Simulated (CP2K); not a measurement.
**Near-edge X-ray absorption of formylacetaldehyde by TDDFT**

Aim: the absorption lines of gas-phase formylacetaldehyde (O K edge), atom by atom, and how they depend on functional, basis and the core-level correction.

Main program and level: CP2K 2026.2; linear-response TDDFT with core-valence separation, all-electron GAPW.

Report form: the programs' logs are mostly left out.

## (1) Starting point

Bond lengths: O1–C2 1.227 Å, C2–C3 1.497 Å, C3–C4 1.497 Å, C4–O5 1.229 Å, C2–H6 1.104 Å, C3–H7 1.094 Å, C3–H8 1.094 Å, C4–H9 1.104 Å. Angles: O1–C2–C3 124.1°, O1–C2–H6 120.6°, C3–C2–H6 115.3°, C2–C3–C4 113.4°, C2–C3–H7 108.1°, C2–C3–H8 108.2°, C4–C3–H7 108.6°, C4–C3–H8 109.1°, H7–C3–H8 109.3°, C3–C4–O5 122.6°, C3–C4–H9 116.5°, O5–C4–H9 120.7°.

## (2) Relaxing the start structure

The start structure is a rough guess, built from the bonding pattern.

Input file run.inp:

```
&GLOBAL
  PROJECT mol
  RUN_TYPE GEO_OPT
  PRINT_LEVEL LOW
  PREFERRED_DIAG_LIBRARY SCALAPACK
&END GLOBAL
&MOTION
  &GEO_OPT
    OPTIMIZER BFGS
    MAX_ITER 60
    MAX_FORCE 6.0E-4
    MAX_DR 6.0E-3
    RMS_DR 3.0E-3
  &END GEO_OPT
&END MOTION
&FORCE_EVAL
  &DFT
    BASIS_SET_FILE_NAME BASIS_MOLOPT_UZH
    POTENTIAL_FILE_NAME POTENTIAL_UZH
    CHARGE 0
    &MGRID
      CUTOFF 320
      REL_CUTOFF 40
    &END MGRID
    &SCF
      EPS_SCF 1.0E-6
      MAX_SCF 60
    &END SCF
    &XC
      &XC_FUNCTIONAL PBE
      &END XC_FUNCTIONAL
    &END XC
  &END DFT
  &SUBSYS
    &CELL
      ABC 12 12 12
      PERIODIC XYZ
    &END CELL
    &TOPOLOGY
      &CENTER_COORDINATES
      &END CENTER_COORDINATES
    &END TOPOLOGY
    &COORD
      O    -1.361900   -1.344700   -0.488600
      C    -1.267300   -0.170000   -0.148600
      C     0.033100    0.531900    0.089000
      C     1.215000   -0.387300    0.082800
      O     2.157700   -0.258200    0.860300
      H    -2.169500    0.454300   -0.029500
      H     0.166100    1.277400   -0.699900
      H    -0.022400    1.036600    1.058100
      H     1.249200   -1.140000   -0.723700
    &END COORD
    &KIND O
      BASIS_SET TZV2P-MOLOPT-PBE-GTH-q6
      POTENTIAL GTH-PBE-q6
    &END KIND
    &KIND C
      BASIS_SET TZV2P-MOLOPT-PBE-GTH-q4
      POTENTIAL GTH-PBE-q4
    &END KIND
    &KIND H
      BASIS_SET TZV2P-MOLOPT-PBE-GTH-q1
      POTENTIAL GTH-PBE-q1
    &END KIND
  &END SUBSYS
&END FORCE_EVAL
```

The run is started by

```console
> OMP_NUM_THREADS=2 cp2k.psmp -i run.inp -o run.out
```

Elapsed: 3.3 min, on 2 threads of Arm Neoverse V1, shared host; peak memory 1 GiB.

The optimisation converged. Bond lengths (Å): O1–C2 1.220, C2–C3 1.514, C3–C4 1.514, C4–O5 1.219, C–H 1.101 to 1.118.

## (3) O K edge, PBEh(45%), aug-cc-pVDZ

One atom of each bonding pattern is excited: O1 (bonded to C). In this conformer some atoms with the same bonds differ in their surroundings; their lines aren't computed.

Input file run.inp:

```
&GLOBAL
  PROJECT mol
  RUN_TYPE ENERGY
  PRINT_LEVEL LOW
  PREFERRED_DIAG_LIBRARY SCALAPACK
&END GLOBAL
&FORCE_EVAL
  &DFT
    BASIS_SET_FILE_NAME EMSL_BASIS_SETS
    POTENTIAL_FILE_NAME POTENTIAL
    AUTO_BASIS RI_XAS MEDIUM
    CHARGE 0
    &MGRID
      CUTOFF 300
      REL_CUTOFF 50
      NGRIDS 5
    &END MGRID
    &QS
      METHOD GAPW
    &END QS
    &POISSON
      PERIODIC NONE
      PSOLVER WAVELET
    &END POISSON
    &SCF
      SCF_GUESS ATOMIC
      EPS_SCF 1.0E-07
      MAX_SCF 60
    &END SCF
    &XC
      &XC_FUNCTIONAL
        &HYB_GGA_XC_PBEH
          _BETA 0.45
        &END HYB_GGA_XC_PBEH
      &END XC_FUNCTIONAL
      &HF
        FRACTION 0.45
        &MEMORY
          MAX_MEMORY 4800
        &END MEMORY
      &END HF
    &END XC
    &XAS_TDP
      &DONOR_STATES
        DEFINE_EXCITED BY_INDEX
        ATOM_LIST 1
        STATE_TYPES 1s
        N_SEARCH 5
        LOCALIZE
      &END DONOR_STATES
      TAMM_DANCOFF T
      N_EXCITED 30
      GRID O 150 200
      &KERNEL
        RI_REGION 3
        &XC_FUNCTIONAL
          &HYB_GGA_XC_PBEH
            _BETA 0.45
          &END HYB_GGA_XC_PBEH
        &END XC_FUNCTIONAL
        &EXACT_EXCHANGE
          FRACTION 0.45
        &END EXACT_EXCHANGE
      &END KERNEL
    &END XAS_TDP
    &LOCALIZE
    &END LOCALIZE
  &END DFT
  &SUBSYS
    &CELL
      ABC 13 13 13
      PERIODIC NONE
    &END CELL
    &TOPOLOGY
      &CENTER_COORDINATES
      &END CENTER_COORDINATES
    &END TOPOLOGY
    &COORD
      O    -1.382305   -1.345571   -0.493631
      C    -1.281199   -0.179149   -0.152399
      C     0.035345    0.523398    0.104207
      C     1.247263   -0.382939    0.062775
      O     2.178522   -0.277311    0.842373
      H    -2.191042    0.453579   -0.006543
      H     0.148560    1.295427   -0.681318
      H    -0.000295    1.074642    1.056265
      H     1.245151   -1.162076   -0.731729
    &END COORD
    &KIND O
      BASIS_SET aug-cc-pVDZ
      POTENTIAL ALL
    &END KIND
    &KIND C
      BASIS_SET aug-cc-pVDZ
      POTENTIAL ALL
    &END KIND
    &KIND H
      BASIS_SET aug-cc-pVDZ
      POTENTIAL ALL
    &END KIND
  &END SUBSYS
&END FORCE_EVAL
```

Run time: 66 s. Hardware: 2 threads; peak memory 1.5 GiB; 1.8 min of CPU time.

151 basis functions. The leading line of an atom is its first one with 35 % of the strongest within 2.5 eV of its lowest line over the strength cut. The first lines with a strength over 0.0015, states within 0.01 eV together:

```csv
atom,energy (eV),states,"strength, one atom"
O1 (bonded to C),526.42,1,0.0467
,533.56,1,0.0038
,534.41,1,0.0017
,534.86,1,0.0047
,535.02,1,0.0023
,535.84,1,0.0025
,535.99,1,0.0064
```

On this uncorrected scale the thresholds (GW2X ionisation energy less its shift, from the run below) lie at O1 533.8 eV; lines above them are discretised continuum.

Broadened with Gaussians of full width 0.5 eV, alike atoms added (oscillator strength per eV; rows of zeros left out):

```csv
E (eV),sum
525.75,0.001
526.00,0.013
526.25,0.064
526.50,0.081
526.75,0.026
527.00,0.002
531.00,0.001
531.25,0.001
532.00,0.001
532.25,0.001
532.50,0.002
532.75,0.002
533.00,0.003
533.25,0.004
533.50,0.007
533.75,0.006
534.00,0.004
534.25,0.005
534.50,0.006
534.75,0.011
535.00,0.011
535.25,0.005
535.50,0.004
535.75,0.012
536.00,0.017
536.25,0.011
536.50,0.008
536.75,0.010
537.00,0.015
537.25,0.013
537.50,0.011
537.75,0.015
538.00,0.015
538.25,0.015
538.50,0.016
538.75,0.007
539.00,0.002
539.25,0.001
539.50,0.001
539.75,0.003
540.00,0.005
```

## (4) GW2X correction, O K edge

Changed: GW2X switched on. The orbitals of the earlier run with this functional and basis are copied in, so most of the SCF is skipped.

Edit run.inp of step 3 so:

```diff
@@ -25,3 +25,3 @@
     &SCF
-      SCF_GUESS ATOMIC
+      SCF_GUESS RESTART
       EPS_SCF 1.0E-07
@@ -64,2 +64,4 @@
       &END KERNEL
+      &GW2X
+      &END GW2X
     &END XAS_TDP
```

It took 17 s on 2 threads; peak memory 1.5 GiB.

The closing ENERGY line (-265.658 Ha) differs from the SCF total energy (-266.889 Ha); it is printed after the GW2X step and isn't used here.

Against PBEh(45%) in aug-cc-pVDZ, the leading line moves by +5.03 eV, to 531.45 eV.

```csv
atom,GW2X shift (eV),core ionisation energy (eV),leading line (eV),term value (eV)
O1,5.03,538.78,531.45,7.33
```

## (5) Another functional, O K edge

Changed: functional from PBEh(45%) to PBEh(60%).

Edit run.inp of step 3 so:

```diff
@@ -32,3 +32,3 @@
         &HYB_GGA_XC_PBEH
-          _BETA 0.45
+          _BETA 0.60
         &END HYB_GGA_XC_PBEH
@@ -36,3 +36,3 @@
       &HF
-        FRACTION 0.45
+        FRACTION 0.6
         &MEMORY
@@ -57,3 +57,3 @@
           &HYB_GGA_XC_PBEH
-            _BETA 0.45
+            _BETA 0.60
           &END HYB_GGA_XC_PBEH
@@ -61,3 +61,3 @@
         &EXACT_EXCHANGE
-          FRACTION 0.45
+          FRACTION 0.6
         &END EXACT_EXCHANGE
```

Run time: 64 s. Hardware: 2 threads; peak memory 1.5 GiB.

Against PBEh(45%) in aug-cc-pVDZ, the leading line moves by +5.55 eV, to 531.97 eV; the strength of O1's goes from 0.0467 to 0.0519. The next line of O1 over the strength cut lies 8.09 eV higher, against 7.14.

## (6) Another basis, O K edge

Changed: basis from aug-cc-pVDZ to aug-pc-1.

Edit run.inp of step 3 so:

```diff
@@ -89,3 +89,3 @@
     &KIND O
-      BASIS_SET aug-cc-pVDZ
+      BASIS_SET aug-pc-1
       POTENTIAL ALL
@@ -93,3 +93,3 @@
     &KIND C
-      BASIS_SET aug-cc-pVDZ
+      BASIS_SET aug-pc-1
       POTENTIAL ALL
@@ -97,3 +97,3 @@
     &KIND H
-      BASIS_SET aug-cc-pVDZ
+      BASIS_SET aug-pc-1
       POTENTIAL ALL
```

The job ended after 66 s (2 threads; peak memory 1.5 GiB; 1.8 min of CPU time).

Against PBEh(45%) in aug-cc-pVDZ, the leading line moves by -0.56 eV, to 525.86 eV. The next line of O1 over the strength cut lies 7.04 eV higher, against 7.14.

```csv
atom,energy (eV),states,"strength, one atom"
O1 (bonded to C),525.86,1,0.0482
,532.90,1,0.0034
,533.91,1,0.0027
,534.14,1,0.0019
```

## (7) Full TDDFT, O K edge

Changed: the Tamm–Dancoff approximation dropped. The orbitals of the earlier run with this functional and basis are copied in, so most of the SCF is skipped.

Edit run.inp of step 3 so:

```diff
@@ -25,3 +25,3 @@
     &SCF
-      SCF_GUESS ATOMIC
+      SCF_GUESS RESTART
       EPS_SCF 1.0E-07
@@ -50,3 +50,3 @@
       &END DONOR_STATES
-      TAMM_DANCOFF T
+      TAMM_DANCOFF F
       N_EXCITED 30
```

The job ended after 15 s (2 threads; peak memory 1.5 GiB; 25 s of CPU time).

Against PBEh(45%) in aug-cc-pVDZ, the leading lines stay where they were.

## (8) The O K edge level by level

```csv
level,exact exchange (%),O1 (eV)
PBEh(45%),45,526.42
PBEh(60%),60,531.97
PBEh(45%) + GW2X,45,531.45
```

Leading lines.

## (9) Summary of results

```yaml
o_1s_ionisation_energy_pbeh_45_gw2x: O1 538.78 eV
o_k_edge_leading_lines_pbeh_45_gw2x: O1 531.45 eV
```

In words: At the O K edge the leading line of O1 moves from 526.4 eV (PBEh(45%)) to 532.0 eV (PBEh(60%)); with GW2X it lies at 531.5 eV (PBEh(45%)). Lines are vertical, at one geometry, with no vibrational structure. GW2X ionisation energies and lines can be off by 1 to 2 eV either way, and a good line position may hide errors that cancel. Atoms with the same bonds but other surroundings in this conformer are left out. These values hold no scalar relativity, about 0.4 eV for O 1s. Rydberg lines, and the discretised continuum above threshold, depend on the basis and the box.

[Logs are printed without paths, hosts, clocks, repeated set-up lines and the standing remarks that a program may print on its own settings, such as how far it seeks lower states.]

[Hosts, paths, dates, database ids (printed as entryN), source tags and the programs' standing remarks are cut or masked in the printed files.]
